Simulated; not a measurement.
# MoS2 monolayer (2H): phonon inputs changed, part 2 of 2

Aim: a phonon run on MoS2 monolayer (2H) at the usual settings, then tests of other inputs against it.

DFT PBEsol, scalar-relativistic, plane waves, PAW; PAW set soft_1.

So far, highest frequency on the path or at a solved wavevector (cm⁻¹): step 3 (the dispersion) 472.

### 4. Test: a key typed from memory

The change under test: a key typed from memory. Against the base run the input also has no typed dielectric and Born tensors, no q mesh and a cap on SCF iterations.

This step: DFT PBEsol, scalar-relativistic, plane waves, PAW.

Input file input.yaml:

```yaml
crystal:
  lattice:
    - [3.1406011151, 0.0, 0.0]
    - [-1.5703005576, 2.7198403489, 0.0]
    - [0.0, 0.0, 30.0]
  atoms:
    - { symbol: Mo, position: [0.3333333333, 0.6666666667, 0.3333333333] }
    - { symbol: S, position: [0.6666666667, 0.3333333333, 0.3852806503] }
    - { symbol: S, position: [0.6666666667, 0.3333333333, 0.2813860164] }
  periodic: [true, true, false]
kpoints:
  mp_grid: { grid: [12, 12, 1] }
hamiltonian:
  xc: pbesol
  pseudopotentials: { kind: paw, paw: { folder: soft_1 }, xc_functional: pbe }
scf:
  occupations: { method: fixed }
  max_iter: 100
output:
  eigenvalues: true
phonons:
  method: dfpt
  qgrid: [2, 2, 2]
```

On the command line:

```bash
> dft run input.yaml --threads 8 --pin off --max-ram 16384MiB --backend cpu --events-out ev --progress --plain --runs-dir out
```

Numbers of over 12 decimals in the logs are rounded to 6 here.

The log of the run:

```text
Error: YAML parse error: error: line 23 column 3: unknown field `qgrid`, expected one of method, supercell, amplitude, qpath, qmesh, interpolated_qmesh, qpoints, eigenvectors, temperatures, dr2_threshold, exx_dynamical_matrix_threshold, symmetry_images, mixed_precision, dielectric, raman, dynamical_quadrupoles, non_analytic_term, field_mesh, carrier_screening, isolated, response_accuracy, lo_to_directions, rigid_moti [...]
  --> <input>:23:3
   |
21 | phonons:
22 |   method: dfpt
23 |   qgrid: [2, 2, 2]
   |   ^ unknown field `qgrid`, expected one of method, supercell, amplitude, qpath, qmesh, interpolated_qmesh, qpoints, eigenvectors, temperatures, dr2_threshold, exx_dynamical_matrix_threshold, symmetry_images, mixed_precision, dielectric, raman, dynamical_quadrupoles, non_analytic_term, field_mesh, carrier_screening, isolated, response_accuracy, lo_to_directions, rigid_motions, displaced_sites, displacement_patterns, masses, electron_phonon_deformation_potentials, third_order, lattice_thermal_conductivity, electrical_resistivity, superconductivity, electron_phonon_force_constants, electron_occupations, carrier_mobility, self_consistent, thermal_expansion, commensurate_couplings
```

Run time: 0.03 s. Hardware: 8 threads of Arm Neoverse N1, shared host; peak memory 0.022 GiB.

The input was rejected at the start.

The program's message: “Error: YAML parse error: error: line 23 column 3: unknown field `qgrid`, expected one of method, supercell, amplitude, qpath, qmesh, interpolated_qmesh, qpoints, eigenvectors, temperatures, dr2_thresh …”

A key was misspelt on purpose.

### 5. Test: a typed displacement of 0.03 Å

The change under test: a typed displacement of 0.03 Å. A short step drowns in force noise and a long one picks up anharmonic terms. Against the base run the input also has finite displacements, to which this key belongs, in place of linear response, in a 2×2×1 supercell and no typed dielectric and Born tensors.

This step: DFT PBEsol, scalar-relativistic, plane waves, PAW; PAW set soft_1.

input.yaml: that of step 4 with these lines changed.

```diff
@@ -17,3 +17,2 @@
   occupations: { method: fixed }
-  max_iter: 100
 output:
@@ -21,3 +20,12 @@
 phonons:
-  method: dfpt
-  qgrid: [2, 2, 2]
+  method: fd
+  supercell: [2, 2, 1]
+  temperatures: { t_max: 1000, t_step: 50 }
+  qpath:
+    path:
+      - [0.0, 0.0, 0.0]
+      - [0.5, 0.0, 0.0]
+      - [0.33333333, 0.33333333, 0.0]
+      - [0.0, 0.0, 0.0]
+    npoints: 10
+  amplitude: 0.03
```

The log of the run:

```text
[...]
Crystal: 12 atoms, lattice volume = 1025.032 Å³
Basis set: ecut = 420 eV, 20069 PW (Γ), exchange–correlation on 90×90×432 points (8 copies of the dense FFT grid, shifted against one another)
Bands: 64, of which v1, the nominal top of the filled ones, is band 52 counted from 1 (51 counted from 0)
Symmetry: 48 space group operations
k-points: 7 of 36 (time reversal used)
[...]
SCF iter   1: F=—  HF=-26680.697107 eV  |F-HF|=—  |Δ(HF+E_count)|=         —  Δρ=2.36e-7  dr2=5.49e-10  ethr=9.62e-12  ⟨swp⟩=3.0  Hψ=1006  notcnv=0
[...]
SCF iter   2: F=-26680.697107 eV  HF=-26680.697107 eV  |F-HF|=2.33e-10  |Δ(HF+E_count)|=  3.97e-10  Δρ=1.48e-7  dr2=2.66e-10  ethr=1.00e-12  ⟨swp⟩=7.1  Hψ=2049  notcnv=0
SCF 1 converged in 2 iterations: F = -26680.697107 eV  dr2 = 2.66e-10
[...]
Symmetry: 1 space group operations
k-points: 20 of 36 (time reversal used)
iter 1 solved again at ethr=3.02e-6 eV; its pass at ethr=3.10e-3 eV (dr2=3.14e-3 eV) is discarded
[...]
SCF iter  13: F=-26680.685019 eV  HF=-26680.685019 eV  |F-HF|=1.42e-10  |Δ(HF+E_count)|=  1.20e-10  Δρ=4.30e-8  dr2=2.36e-11  ethr=1.00e-12  ⟨swp⟩=7.4  Hψ=6373  notcnv=0
SCF 2 converged in 13 iterations: F = -26680.685019 eV  dr2 = 2.36e-11
Symmetry: 2 space group operations
k-points: 13 of 36 (time reversal used)
[...]
SCF iter  13: F=-26680.691198 eV  HF=-26680.691198 eV  |F-HF|=2.66e-10  |Δ(HF+E_count)|=  5.82e-11  Δρ=3.60e-8  dr2=2.83e-11  ethr=1.00e-12  ⟨swp⟩=6.9  Hψ=3959  notcnv=0
SCF 3 converged in 13 iterations: F = -26680.691198 eV  dr2 = 2.83e-11
[...]
SCF iter   9: F=-26680.691421 eV  HF=-26680.691421 eV  |F-HF|=2.18e-11  |Δ(HF+E_count)|=  5.09e-11  Δρ=4.10e-8  dr2=2.10e-11  ethr=1.00e-12  ⟨swp⟩=6.8  Hψ=3785  notcnv=0
SCF 4 converged in 9 iterations: F = -26680.691421 eV  dr2 = 2.10e-11
[...]
SCF converged after 2 iterations
Free energy (F): -26680.697107 eV
[...]
Internal energy: -26680.697107 eV  (E = F + TS)
E sigma→0 (E₀):  -26680.697107 eV
Fermi energy:    -5.968626 eV
[...]
--- Forces (eV/Å), atoms counted from 1 ---
  atom   1  Mo     0.00000000    -0.00000000     0.00000000
  atom   2  S      0.00000000    -0.00000000     0.00003068
  atom   3  S      0.00000000    -0.00000000    -0.00003068
  atom   4  Mo     0.00000000    -0.00000000     0.00000000
  atom   5  S      0.00000000    -0.00000000     0.00003068
  atom   6  S      0.00000000    -0.00000000    -0.00003068
  atom   7  Mo     0.00000000    -0.00000000     0.00000000
  atom   8  S      0.00000000    -0.00000000     0.00003068
  atom   9  S      0.00000000    -0.00000000    -0.00003068
  atom  10  Mo     0.00000000    -0.00000000     0.00000000
  atom  11  S      0.00000000    -0.00000000     0.00003068
  atom  12  S      0.00000000    -0.00000000    -0.00003068
  max |Σ_I F_I| component: 3.50e-16 eV/Å
--- Band table (eV; the first three rows and the last of 7) ---
  k-point 0: bands = [... 48 lower, -6.6207, -6.6207, -6.6207, -6.0406, -3.5627, -3.5627, -3.5627, -3.0716, ... 8 higher]
  k-point 1: bands = [... 48 lower, -6.8016, -6.4543, -6.4543, -6.0836, -3.6066, -3.5638, -3.5638, -3.2453, ... 8 higher]
  k-point 2: bands = [... 48 lower, -6.9946, -6.4549, -6.4549, -6.3012, -3.6413, -3.6413, -3.6286, -3.6041, ... 8 higher]
  k-point 6: bands = [... 48 lower, -6.7735, -6.7735, -6.7735, -5.9686, -4.1622, -4.0093, -4.0093, -4.0093, ... 8 higher]
--- Phonons: 3 displaced members + reference (amplitude 0.03 Å, Σ member SCF iterations 35) ---
  symmetry images taken by strict's conditions (phonons.symmetry_images: auto; settled by no image being taken that strict refuses)
  ASR residual: 5.729e-3 → 0.000e0 eV/Å²; symmetrization residual: 2.126e-3 eV/Å²
  largest component of a force at the reference: 3.1e-5 eV/Å
  ASR residual per site (eV/Å²): 5.73e-3 2.90e-3 2.90e-3
  Γ frequencies (cm⁻¹): 0.00 0.00 0.00 285.71 285.71 386.52 386.52 406.81 472.37
[...]
```

It took 80 s on 8 threads; peak memory 3 GiB.

This step gave:

- atoms in the supercell: 12
- sum-rule residual before enforcement: 0.005729 eV/Å²
- highest frequency on the path or at a solved wavevector: 472.4 cm⁻¹
- mean frequency: 294.5 cm⁻¹
- highest optical mode at the zone centre (no LO-TO term): 472.4 cm⁻¹

Without the LO-TO term. Patterns of degenerate modes are one choice out of their space. Modes at Γ, with each element's share of the kinetic energy:

```csv
mode,frequency (cm⁻¹),symmetry,Mo %,S %
1,0.0,acoustic,60,40
2,0.0,acoustic,60,40
3,0.0,acoustic,60,40
4,285.7,E'',0,100
5,285.7,E'',0,100
6,386.5,E',40,60
7,386.5,E',40,60
8,406.8,A1',0,100
9,472.4,A2'',40,60
```

With finite displacements and a typed displacement of 0.03 Å in place of linear response, the modes at Γ move by up to 0.1 cm⁻¹.

### 6. Test: cold smearing 0.2 eV

The change under test: cold smearing 0.2 eV. Smearing changes how the states near the Fermi level or the gap screen a displacement. Against the base run the input also has a 2×2×1 q mesh and no typed dielectric and Born tensors.

input.yaml: that of step 5 with these lines changed.

```diff
@@ -16,3 +16,3 @@
 scf:
-  occupations: { method: fixed }
+  occupations: { method: cold, width: 0.2 }
 output:
@@ -20,4 +20,4 @@
 phonons:
-  method: fd
-  supercell: [2, 2, 1]
+  method: dfpt
+  qmesh: [2, 2, 1]
   temperatures: { t_max: 1000, t_step: 50 }
@@ -30,2 +30 @@
     npoints: 10
-  amplitude: 0.03
```

The log of the run:

```text
[...]
Crystal: 3 atoms, lattice volume = 256.258 Å³
Basis set: ecut = 420 eV, 4961 PW (Γ), exchange–correlation on 48×48×432 points (8 copies of the dense FFT grid, shifted against one another)
Bands: 17, of which v1, the nominal top of the filled ones, is band 13 counted from 1 (12 counted from 0)
Symmetry: 12 space group operations
k-points: 19 of 144 (time reversal used)
[...]
SCF iter   1: F=—  HF=-6671.601709 eV  |F-HF|=—  |Δ(HF+E_count)|=         —  Δρ=3.94e-2  dr2=5.79e0  ethr=3.10e-3  ⟨swp⟩=15.7  Hψ=3543  notcnv=0
[...]
SCF iter  12: F=-6670.174277 eV  HF=-6670.174277 eV  |F-HF|=7.28e-12  |Δ(HF+E_count)|=  1.82e-12  S|Δr|=  1.23e-13  Δρ=1.52e-8  dr2=5.51e-13  ethr=1.00e-12  ⟨swp⟩=15.2  Hψ=2861  notcnv=0
SCF 1 converged in 12 iterations: F = -6670.174277 eV  dr2 = 5.51e-13
[...]
SCF converged after 12 iterations
Stability not checked: this state was not tested for a lower state beside it, because cold or Methfessel-Paxton smearing, or corrected tetrahedra, fill the levels in a way that the test cannot read (fill_not_monotonic; see scf.lower_state_search)
Free energy (F): -6670.174277 eV
F+E_penalty+E_count: -6670.174277 eV  (lagrangian_ev)
[...]
Internal energy: -6670.174277 eV  (E = F + TS)
E sigma→0 (E₀):  -6670.174277 eV
Fermi energy:    -4.927207 eV
Step filling:    the computed levels leave a gap of 1.8065 eV = 9.0 smearing widths at the electron count; against every level under it full and every level over it empty, smearing changes F+E_penalty+E_count by +7.68e-12 meV and its σ→0 estimate by -1.48e-9 meV
[...]
--- Band table (eV; the first three rows and the last of 19) ---
  k-point 0: bands = [... 9 lower, -7.8155, -7.4266, -7.4266, -6.0406, -3.0716, -3.0716, -2.7952, -2.7952]
  k-point 1: bands = [... 9 lower, -8.2923, -7.5995, -7.1148, -6.0836, -3.2190, -3.1071, -2.9207, -2.8820]
  k-point 2: bands = [... 9 lower, -8.1506, -8.0049, -7.0302, -6.3012, -3.6041, -3.2856, -3.2095, -2.4509]
  k-point 18: bands = [... 9 lower, -9.5309, -8.9136, -8.1442, -5.9686, -4.1622, -2.9125, -2.2536, -0.8395]
[...]
ASR residual: 6.308e-5 → 0.000e0 eV/Å²; symmetrization residual: 4.707e-6 eV/Å²
  ASR residual per site (eV/Å²): 6.31e-5 1.12e-5 1.12e-5
  Γ frequencies (cm⁻¹): 0.00 0.00 0.00 285.72 285.72 386.51 386.51 406.71 472.24
--- Phonons (arbitrary-q DFPT): 2 irreducible q on the 2×2×1 mesh ---
[...]
interpolated dispersion: 31 rows × 9 modes
[...]
```

The job ended after 62 s (8 threads; peak memory 1.2 GiB; 7.7 min of CPU time).

Numbers from this step:

* sum-rule residual before enforcement: 6.31e-5 eV/Å²
* highest frequency on the path or at a solved wavevector: 472.2 cm⁻¹
* highest optical mode at the zone centre (no LO-TO term): 472.2 cm⁻¹
* lowest mode on the q mesh (acoustic modes at Γ apart): 156.5 cm⁻¹

Frequencies (cm⁻¹) solved at each irreducible wavevector; negative means imaginary. Frequencies by wavevector, by row:

```csv
q in reciprocal lattice units,star,mode 1,mode 2,mode 3,mode 4,mode 5,mode 6,mode 7,mode 8,mode 9
0 0 0,1,0,0,0,285.7,285.7,386.5,386.5,406.7,472.2
0 -0.5 0,3,156.5,171.9,235.9,307,334.4,353.6,368.1,388.6,409.7
```

Without the LO-TO term. Patterns of degenerate modes are one choice out of their space. The modes at Γ (shares of kinetic energy by element, %):

```csv
mode,frequency (cm⁻¹),symmetry,Mo %,S %
1,0.0,acoustic,60,40
2,0.0,acoustic,60,40
3,0.0,acoustic,60,40
4,285.7,E'',0,100
5,285.7,E'',0,100
6,386.5,E',40,60
7,386.5,E',40,60
8,406.7,A1',0,100
9,472.2,A2'',40,60
```

With cold smearing 0.2 eV the modes at Γ move by less than 0.1 cm⁻¹. The gap is many times the width, so the smearing changes the occupations by next to nothing.

### 7. Outcome

```json
{
  "highest optical mode at the zone centre (no LO-TO term), base": "472 cm⁻¹",
  "lowest optical zone-centre mode, base": "286 cm⁻¹",
  "highest optical mode at the zone centre (no LO-TO term), a typed displacement of 0.03 Å": "472 cm⁻¹",
  "lowest optical zone-centre mode, a typed displacement of 0.03 Å": "286 cm⁻¹",
  "highest optical mode at the zone centre (no LO-TO term), cold smearing 0.2 eV": "472 cm⁻¹",
  "lowest optical zone-centre mode, cold smearing 0.2 eV": "286 cm⁻¹"
}
```

With a key typed from memory the run was refused at the start: a misspelt key. With finite displacements and a typed displacement of 0.03 Å in place of linear response, the modes at Γ move by up to 0.1 cm⁻¹. With cold smearing 0.2 eV the modes at Γ move by less than 0.1 cm⁻¹. The gap is many times the width, so the smearing changes the occupations by next to nothing. In a sheet or slab the interpolated bending branch near Γ is rough, since the rotational sum rule isn't imposed. Dielectric tensors refer to the cell with its vacuum. The program warns that the interpolation holds no quadrupole term, so branches close to Γ can be off in this crystal. The PAW files were made for PBE and serve the other functionals too. The starting cell was built on a prototype and not taken from a measurement. These are harmonic frequencies at zero temperature: anharmonic shifts, linewidths and thermal expansion are left out.

[Logs are printed without paths, hosts, clocks, repeated set-up lines and the standing remarks that a program may print on its own settings, such as how far it seeks lower states.]

[Hosts, paths, dates, database ids (printed as entryN), source tags and the programs' standing remarks are cut or masked in the printed files.]
